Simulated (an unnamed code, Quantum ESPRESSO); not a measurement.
# W(110), 5 layers: vacuum level and surface dipole, part 2 of 5

Wanted: work functions and the surface dipole of W(110), 5 layers at several levels, with their cost.

Quantum ESPRESSO 7.5; plane-wave DFT, PBE, GBRV ultrasoft pseudopotentials; geometry and cross-check by the unnamed code with PAW datasets.

So far. Step 2 (Relaxation with the unnamed code): The relaxation lowers the energy by 6 meV an atom. Held were the atoms numbered 3; the forces quoted are those on the free ones.

**3. Ground state**

One self-consistent run gives the Fermi level and the density from which pp.x builds the potential.

Level of this step: plane-wave DFT, PBE, GBRV ultrasoft pseudopotentials (Quantum ESPRESSO 7.5).

scf.in

```
&control
  prefix = 'scf'
  outdir = './out'
  pseudo_dir = './pseudo'
  calculation = 'scf'
  tprnfor = .true.
/
&system
  ibrav = 0
  nat = 5
  ntyp = 1
  ecutwfc = 40
  ecutrho = 200
  occupations = 'smearing'
  smearing = 'mv'
  degauss = 0.02
/
&electrons
  conv_thr = 1e-07
  mixing_beta = 0.4
  electron_maxstep = 120
  mixing_mode = 'local-TF'
/
ATOMIC_SPECIES
  W   183.8400  w_pbe_v1.2.uspp.F.UPF
CELL_PARAMETERS angstrom
  2.23445742850000 -1.58000000000000 0.00000000000000
  2.23445742850000 1.58000000000000 0.00000000000000
  0.00000000000000 0.00000000000000 24.93782971420000
ATOMIC_POSITIONS crystal
  W   -0.000000000000 0.000000000000 0.321149692820
  W   0.500000000000 0.500000000000 0.408912243273
  W   0.000000000000 0.000000000000 0.500000000000
  W   0.500000000000 0.500000000000 0.591087711105
  W   0.000000000000 -0.000000000000 0.678850307004
K_POINTS automatic
  10 10 1 0 0 0
```

Started as:

```
$ OMP_NUM_THREADS=1 mpirun -n 4 pw.x -nk 4 -in scf.in > scf.out
```

Output:

```text
Program PWSCF v.7.5 starts
[citation notice left out]

     Parallel version (MPI & OpenMP), running on       4 processor cores
     Number of MPI processes:                 4
     Threads/MPI process:                     1

     MPI processes distributed on     1 nodes
[...]
Current dimensions of program PWSCF are:
     Max number of different atomic species (ntypx) = 10
     Max number of k-points (npk) =  40000
     Max angular momentum in pseudopotentials (lmaxx) =  4
     Message from routine setup:
     using ibrav=0 with symmetry is DISCOURAGED, use correct ibrav instead

     K-points division:     npool     =       4
     Subspace diagonalization in iterative solution of the eigenvalue problem:
     a serial algorithm will be used

     G-vector sticks info
     --------------------
     sticks:   dense  smooth     PW     G-vecs:    dense   smooth      PW
     Sum         399     321     99                56799    40549    7627

     Using Slab Decomposition

     bravais-lattice index     =            0
     lattice parameter (alat)  =       5.1715  a.u.
     unit-cell volume          =    1188.2681 (a.u.)^3
     number of atoms/cell      =            5
     number of atomic types    =            1
     number of electrons       =        70.00
     number of Kohn-Sham states=           42
     kinetic-energy cutoff     =      40.0000  Ry
     charge density cutoff     =     200.0000  Ry
     scf convergence threshold =      1.0E-07
     mixing beta               =       0.4000
     number of iterations used =            8  local-TF  mixing
     Exchange-correlation= SLA  PW   PBE  PBE
                           (   1   4   3   4   0   0   0)

     celldm(1)=   5.171501  celldm(2)=   0.000000  celldm(3)=   0.000000
     celldm(4)=   0.000000  celldm(5)=   0.000000  celldm(6)=   0.000000

     crystal axes: (cart. coord. in units of alat)
               a(1) = (   0.816497  -0.577350   0.000000 )
               a(2) = (   0.816497   0.577350   0.000000 )
               a(3) = (   0.000000   0.000000   9.112571 )

     reciprocal axes: (cart. coord. in units 2 pi/alat)
               b(1) = (  0.612372 -0.866025  0.000000 )
               b(2) = (  0.612372  0.866025 -0.000000 )
               b(3) = ( -0.000000  0.000000  0.109739 )

     PseudoPot. # 1 for W  read from file:
     ./pseudo/w_pbe_v1.2.uspp.F.UPF
     Pseudo is Ultrasoft + core correction, Zval = 14.0
     Generated by new atomic code, or converted to UPF format
     Using radial grid of  923 points,  8 beta functions with:
                l(1) =   0
                l(2) =   0
                l(3) =   0
                l(4) =   1
                l(5) =   1
                l(6) =   2
                l(7) =   2
                l(8) =   3
     Q(r) pseudized with  6 coefficients,  rinner =    1.350   1.350   1.350
                                                       1.350   1.350   1.350
                                                       1.350

     atomic species   valence    mass     pseudopotential
     W                14.00   183.84000     W ( 1.00)

      8 Sym. Ops., with inversion, found

   Cartesian axes

     site n.     atom                  positions (alat units)
         1        W      tau(   1) = (   0.0000000   0.0000000   2.9264995  )
         2        W      tau(   2) = (   0.8164966   0.0000000   3.7262420  )
         3        W      tau(   3) = (   0.0000000   0.0000000   4.5562857  )
         4        W      tau(   4) = (   0.8164966   0.0000000   5.3863289  )
         5        W      tau(   5) = (   0.0000000   0.0000000   6.1860718  )

     number of k points=    31  Marzari-Vanderbilt smearing, width (Ry)=  0.0200
                       cart. coord. in units 2pi/alat
        k(    1) = (   0.0000000   0.0000000   0.0000000), wk =   0.0200000
        k(    2) = (   0.0612372   0.0866025   0.0000000), wk =   0.0800000
        k(    3) = (   0.1224745   0.1732051   0.0000000), wk =   0.0800000
        k(    4) = (   0.1837117   0.2598076   0.0000000), wk =   0.0800000
        k(    5) = (   0.2449490   0.3464102   0.0000000), wk =   0.0800000
        k(    6) = (  -0.3061862  -0.4330127   0.0000000), wk =   0.0400000
        k(    7) = (   0.1224745  -0.0000000   0.0000000), wk =   0.0400000
        k(    8) = (   0.1837117   0.0866025   0.0000000), wk =   0.0800000
        k(    9) = (   0.2449490   0.1732051   0.0000000), wk =   0.0800000
        k(   10) = (   0.3061862   0.2598076   0.0000000), wk =   0.0800000
[...]
k(   31) = (  -0.6123724   0.0000000   0.0000000), wk =   0.0200000

     Dense  grid:    56799 G-vectors     FFT dimensions: (  24,  24, 216)

     Smooth grid:    40549 G-vectors     FFT dimensions: (  24,  24, 192)

     Initial potential from superposition of free atoms

     starting charge      69.4983, renormalised to      70.0000

     negative rho (up, down):  3.179E-01 0.000E+00
     Starting wfcs are   65 randomized atomic wfcs

     Self-consistent Calculation

     iteration #  1     ecut=    40.00 Ry     beta= 0.40
     Davidson diagonalization with overlap
     ethr =  1.00E-02,  avg # of iterations =  2.0

     negative rho (up, down):  3.170E-01 0.000E+00

     total energy              =    -795.53688779 Ry
     estimated scf accuracy    <       0.73442782 Ry

     iteration #  2     ecut=    40.00 Ry     beta= 0.40
[...]
negative rho (up, down):  3.191E-01 0.000E+00

[...]
total energy              =    -795.43119596 Ry
     estimated scf accuracy    <       0.37494190 Ry

     iteration #  3     ecut=    40.00 Ry     beta= 0.40
[...]
negative rho (up, down):  3.241E-01 0.000E+00

[...]
total energy              =    -795.47122043 Ry
     estimated scf accuracy    <       0.00978721 Ry

     iteration #  4     ecut=    40.00 Ry     beta= 0.40
[...]
negative rho (up, down):  3.328E-01 0.000E+00

[...]
total energy              =    -795.47113663 Ry
     estimated scf accuracy    <       0.00546031 Ry

     iteration #  5     ecut=    40.00 Ry     beta= 0.40
[...]
negative rho (up, down):  3.327E-01 0.000E+00

[...]
total energy              =    -795.47214235 Ry
     estimated scf accuracy    <       0.01378248 Ry

     iteration #  6     ecut=    40.00 Ry     beta= 0.40
[...]
negative rho (up, down):  3.318E-01 0.000E+00

[...]
total energy              =    -795.47207123 Ry
     estimated scf accuracy    <       0.01330511 Ry

     iteration #  7     ecut=    40.00 Ry     beta= 0.40
[...]
negative rho (up, down):  3.206E-01 0.000E+00

[...]
total energy              =    -795.47051847 Ry
     estimated scf accuracy    <       0.01152031 Ry

     iteration #  8     ecut=    40.00 Ry     beta= 0.40
[...]
negative rho (up, down):  3.209E-01 0.000E+00

[...]
total energy              =    -795.47222479 Ry
     estimated scf accuracy    <       0.00943956 Ry

     iteration #  9     ecut=    40.00 Ry     beta= 0.40
[...]
negative rho (up, down):  3.311E-01 0.000E+00

[...]
total energy              =    -795.46927356 Ry
     estimated scf accuracy    <       0.01003612 Ry

     iteration # 10     ecut=    40.00 Ry     beta= 0.40
[...]
negative rho (up, down):  3.277E-01 0.000E+00

[...]
total energy              =    -795.47051313 Ry
     estimated scf accuracy    <       0.00146287 Ry

     iteration # 11     ecut=    40.00 Ry     beta= 0.40
[...]
negative rho (up, down):  3.300E-01 0.000E+00

[...]
total energy              =    -795.47080225 Ry
     estimated scf accuracy    <       0.00082827 Ry

     iteration # 12     ecut=    40.00 Ry     beta= 0.40
[...]
negative rho (up, down):  3.324E-01 0.000E+00

[...]
total energy              =    -795.47088816 Ry
     estimated scf accuracy    <       0.00012870 Ry

     iteration # 13     ecut=    40.00 Ry     beta= 0.40
[...]
negative rho (up, down):  3.303E-01 0.000E+00

[...]
total energy              =    -795.47078332 Ry
     estimated scf accuracy    <       0.00100909 Ry

     iteration # 14     ecut=    40.00 Ry     beta= 0.40
[...]
negative rho (up, down):  3.303E-01 0.000E+00

[...]
total energy              =    -795.47092668 Ry
     estimated scf accuracy    <       0.00002167 Ry

     iteration # 15     ecut=    40.00 Ry     beta= 0.40
[...]
negative rho (up, down):  3.303E-01 0.000E+00

[...]
total energy              =    -795.47092626 Ry
     estimated scf accuracy    <       0.00000766 Ry

     iteration # 16     ecut=    40.00 Ry     beta= 0.40
[...]
negative rho (up, down):  3.303E-01 0.000E+00

[...]
total energy              =    -795.47092742 Ry
     estimated scf accuracy    <       0.00000010 Ry

     iteration # 17     ecut=    40.00 Ry     beta= 0.40
[...]
negative rho (up, down):  3.303E-01 0.000E+00

[...]
total energy              =    -795.47092749 Ry
     estimated scf accuracy    <       0.00000017 Ry

     iteration # 18     ecut=    40.00 Ry     beta= 0.40
[...]
negative rho (up, down):  3.304E-01 0.000E+00

[...]
End of self-consistent calculation

          k = 0.0000 0.0000 0.0000 (  5029 PWs)   bands (ev):

   -66.6460 -66.6102 -66.5618 -66.3570 -66.3568 -31.3886 -31.1666 -30.8024
   -30.5834 -30.4913 -30.4336 -30.3276 -30.2641 -30.2553 -30.2546 -30.2372
   -30.0624 -30.0569 -29.9008 -29.9006  -1.7045  -0.6636   0.6793   1.4213
     1.4509   4.1339   4.5412   5.2631   5.8173   5.9567   6.0831   6.2217
     6.3616   6.3884   6.7651   7.5093   7.7177   8.2069   9.2447   9.3857
     9.4798   9.5463

          k = 0.0612 0.0866 0.0000 (  5065 PWs)   bands (ev):

   -66.6372 -66.6030 -66.5570 -66.3513 -66.3511 -31.3564 -31.1559 -30.8399
   -30.6235 -30.5157 -30.4957 -30.3205 -30.3067 -30.3004 -30.2920 -30.2699
   -30.1095 -30.0982 -29.9427 -29.9425  -1.3548  -0.3339   1.0077   1.7734
     1.8084   4.2109   4.5891   5.2879   5.5288   5.7152   5.9666   6.0977
     6.1495   6.6254   7.0474   7.0948   7.6393   8.0799   9.0217   9.1192
     9.4433   9.4797

          k = 0.1225 0.1732 0.0000 (  5057 PWs)   bands (ev):

   -66.6134 -66.5842 -66.5448 -66.3361 -66.3359 -31.2689 -31.1478 -30.9687
   -30.7863 -30.6919 -30.5423 -30.4400 -30.4398 -30.3629 -30.3289 -30.2761
   -30.2515 -30.2206 -29.9838 -29.9812  -0.4169   0.4873   1.7314   2.6126
     2.6223   4.3523   4.5824   5.0184   5.1699   5.3566   5.6111   5.8006
     5.9310   6.3314   6.5239   7.6508   7.8892   8.8356   9.0200   9.0786
     9.2108   9.4558

          k = 0.1837 0.2598 0.0000 (  5087 PWs)   bands (ev):

   -66.5820 -66.5609 -66.5317 -66.3173 -66.3172 -31.2305 -31.2241 -31.1082
   -31.0573 -30.8453 -30.6778 -30.6071 -30.5768 -30.4304 -30.3667 -30.3612
   -30.3014 -30.2487 -29.9979 -29.9948   0.7678   1.2789   2.0972   2.9144
     3.2035   4.3996   4.5573   4.7053   5.0057   5.2914   5.5051   5.5674
     5.7965   6.3699   6.3711   8.9770   8.9946   9.0774   9.4212   9.4775
     9.7559   9.9798

          k = 0.2449 0.3464 0.0000 (  5106 PWs)   bands (ev):

   -66.5523 -66.5420 -66.5253 -66.3021 -66.3020 -31.4057 -31.3610 -31.2934
   -31.0802 -30.9813 -30.7700 -30.6537 -30.6139 -30.5210 -30.4900 -30.3484
   -30.2757 -30.2706 -30.0036 -30.0016   1.5455   1.5565   2.0887   2.7026
     3.1693   4.1421   4.2890   4.6311   4.6647   4.9260   5.4720   6.2371
     6.3808   7.4998   7.7711   9.2383   9.4989   9.5814   9.8651  10.0059
    10.0747  10.1973

          k =-0.3062-0.4330 0.0000 (  5092 PWs)   bands (ev):

   -66.5347 -66.5347 -66.5291 -66.2963 -66.2962 -31.4808 -31.4150 -31.3917
   -31.1080 -31.0487 -30.7129 -30.6120 -30.6088 -30.6019 -30.5854 -30.3203
   -30.2992 -30.2631 -30.0072 -30.0017   1.5450   1.6268   2.1928   2.5931
     3.1193   4.0323   4.1846   4.4937   4.5322   4.7074   5.7902   6.4522
     6.9017   8.1681   8.7991   9.4135   9.4534   9.5682   9.8686   9.9036
    10.2451  10.6781

[...]
the Fermi energy is     7.6515 ev

!    total energy              =    -795.47092751 Ry
     estimated scf accuracy    <          6.4E-09 Ry
     smearing contrib. (-TS)   =      -0.00160555 Ry
     internal energy E=F+TS    =    -795.46932195 Ry

     The total energy is F=E-TS. E is the sum of the following terms:
     one-electron contribution =   -6012.48853622 Ry
     hartree contribution      =    3010.18347192 Ry
     xc contribution           =    -206.01737897 Ry
     ewald contribution        =    2412.85312131 Ry

     convergence has been achieved in  18 iterations

     negative rho (up, down):  3.304E-01 0.000E+00

     Forces acting on atoms (cartesian axes, Ry/au):

     atom    1 type  1   force =     0.00000000    0.00000000   -0.00040947
     atom    2 type  1   force =     0.00000000    0.00000000    0.00003460
     atom    3 type  1   force =     0.00000000    0.00000000    0.00000000
     atom    4 type  1   force =     0.00000000    0.00000000   -0.00003460
     atom    5 type  1   force =     0.00000000    0.00000000    0.00040947

     Total force =     0.000581     Total SCF correction =     0.000382
     SCF correction compared to forces is large: reduce conv_thr to get better values

[...]
=------------------------------------------------------------------------------=
   JOB DONE.
=------------------------------------------------------------------------------=
```

Read from the output:

```
free energy  : -10822.9333 eV
Fermi energy : 7.652 eV
```

The run needed 18 iterations to bring the estimated error under 1e-07 Ry; the largest force on any atom, held or free, is 0.01 eV/Å.

**4. Electrostatic potential**

plot_num = 11 writes the bare and Hartree potential. It leaves out exchange and correlation, which fade slowly, so it flattens close to the surface.

pot.in

```
&inputpp
  prefix = 'scf'
  outdir = './out'
  filplot = 'pot.dat'
  plot_num = 11
/
```

Started as:

```
$ OMP_NUM_THREADS=1 mpirun -n 4 pp.x -in pot.in > pot.out
```

Output:

```text
[banner, memory and clock lines left out]
Program POST-PROC v.7.5 starts

          URL

     ./out/scf.save/

     IMPORTANT: XC functional enforced from input :
     Exchange-correlation= PBE
                           (   1   4   3   4   0   0   0)
     Any further DFT definition will be discarded
     Please, verify this is what you really want

     negative rho (up, down):  3.304E-01 0.000E+00

     Calling punch_plot, plot_num =  11
     Writing data to file  pot.dat
     Message from routine chdens:
     namelist plot not found or invalid, exiting
```

Numbers from this step:

* work function of the upper face: 4.828 eV
* slope of the potential above: 7.25e-4 eV/Å
* upper vacuum line continued to the top atoms, over the Fermi level: 4.824 eV
* work function of the lower face: 4.828 eV
* slope of the potential below: -5.34e-4 eV/Å
* lower vacuum line continued to the bottom atoms, over the Fermi level: 4.825 eV

Electrostatic potential energy of an electron; zero at the Fermi level. Table of potential energy, planar mean by z:

```tsv
z (Å)	potential energy, planar mean (eV)
0.0	4.83
0.5	4.83
1.0	4.83
1.5	4.83
2.0	4.83
2.5	4.83
3.0	4.83
3.5	4.83
4.0	4.82
4.5	4.81
5.0	4.78
5.5	4.66
6.0	4.26
6.5	2.91
7.0	-1.44
7.5	-10.5
8.0	-15.2
8.5	-11.0
9.0	-3.62
9.5	-7.72
10.0	-15.1
10.5	-14.1
11.0	-5.80
11.5	-3.56
12.0	-11.7
12.5	-15.7
13.0	-10.6
13.5	-2.99
14.0	-6.86
14.5	-14.7
15.0	-14.6
15.5	-6.65
16.0	-4.21
16.5	-12.0
17.0	-15.1
17.5	-9.38
18.0	-0.564
18.5	3.18
19.0	4.34
19.5	4.68
20.0	4.79
20.5	4.82
21.0	4.82
21.5	4.83
22.0	4.83
22.5	4.83
23.0	4.83
23.5	4.83
24.0	4.83
24.5	4.83
```

Electrostatic potential energy in the ca plane at fractional y = 0.000, with atoms of W within 0.2 Å of it. With pseudopotentials it is smooth inside the atoms' cores, unlike the true potential.

Ten even steps from '0' (-39 eV) to '9' (5 eV), each cell a mean:
```
99851001488888862000378888873000268999999999
99863213688888874212588888885212478999999999
99987556888888887556788888887655789999999999
99998778888778898778898878898877899999999999
99987667888878888767888878888767899999999999
99875334788888885323688888886433579999999999
99852001588888863001478888874100368999999999
99841000478888862000378888873000258999999999
```
Columns run along c (16.0 Å, from fractional 0.24 to 0.88 of the cell; values clipped at the 3rd and 97th percentile), rows up along a (2.7 Å). Atoms in or near the plane, at fractional coordinates: W at (0.32, 0.00), W at (0.50, 0.00), W at (0.68, 0.00).

The vacuum is flat to 0.7 meV/Å, so its level is well defined. Inside the slab the curve depends on the local part of the pseudopotentials; only the vacuum level has a meaning of its own.

**5. Macroscopic average**

A running mean over one period damps the atomic wiggles and leaves the mean of this pseudopotential's potential.

avg.in

```
1
pot.dat
1.0
446
3
4.2225125771
```

Started as:

```
$ OMP_NUM_THREADS=1 average.x < avg.in > avg.out
```

Output:

```text
[banner, memory and clock lines left out]
Program AVERAGE v.7.5 starts

          URL

     Reading header from file  pot.dat
     Reading data from file  pot.dat
     Output written to file avg.dat

[...]
```

Numbers from this step:

| Item | Value |
| --- | --- |
| average.x's running mean inside the slab, on the run's own zero | -1.979 eV |
| mean potential by an exact Fourier window inside the slab, on the run's own zero | -1.982 eV |

Electrostatic potential energy of an electron; zero at the Fermi level; window 2.2345 Å. The potential energy by z:

```tsv
z (Å)	planar mean (eV)	running mean (eV)
0.0	4.83	4.83
0.5	4.83	4.83
1.0	4.83	4.83
1.5	4.83	4.83
2.0	4.83	4.83
2.5	4.83	4.83
3.0	4.83	4.83
3.5	4.83	4.82
4.0	4.82	4.82
4.5	4.81	4.79
5.0	4.78	4.70
5.5	4.66	4.38
6.0	4.26	3.35
6.5	2.92	0.541
7.0	-1.40	-3.79
7.5	-10.5	-7.67
8.0	-15.3	-9.41
8.5	-11.0	-9.70
9.0	-3.61	-9.82
9.5	-7.72	-9.95
10.0	-15.1	-10.0
10.5	-14.1	-9.85
11.0	-5.77	-9.48
11.5	-3.49	-9.39
12.0	-11.7	-9.67
12.5	-15.8	-9.90
13.0	-10.6	-9.63
13.5	-2.99	-9.38
14.0	-6.85	-9.51
14.5	-14.8	-9.89
15.0	-14.6	-10.0
15.5	-6.63	-9.94
16.0	-4.13	-9.80
16.5	-12.0	-9.68
17.0	-15.2	-9.31
17.5	-9.41	-7.29
18.0	-0.549	-3.23
18.5	3.19	1.00
19.0	4.34	3.55
19.5	4.68	4.44
20.0	4.79	4.71
20.5	4.82	4.79
21.0	4.82	4.82
21.5	4.83	4.83
22.0	4.83	4.83
22.5	4.83	4.83
23.0	4.83	4.83
23.5	4.83	4.83
24.0	4.83	4.83
24.5	4.83	4.83
```

Where the running mean is not flat inside, average.x's window, rounded to the grid, doesn't match the spacings there.

[end of part 2 of 5]

[Logs are printed without paths, hosts, clocks, repeated set-up lines and the standing remarks that a program may print on its own settings, such as how far it seeks lower states.]

[Hosts, paths, dates, database ids (printed as entryN), source tags and the programs' standing remarks are cut or masked in the printed files.]

[Maps of the electrostatic potential energy from the unnamed code leave out the sawtooth potential of an applied field or a dipole correction, so their vacuum need not be flat; planar profiles and work functions include it.]
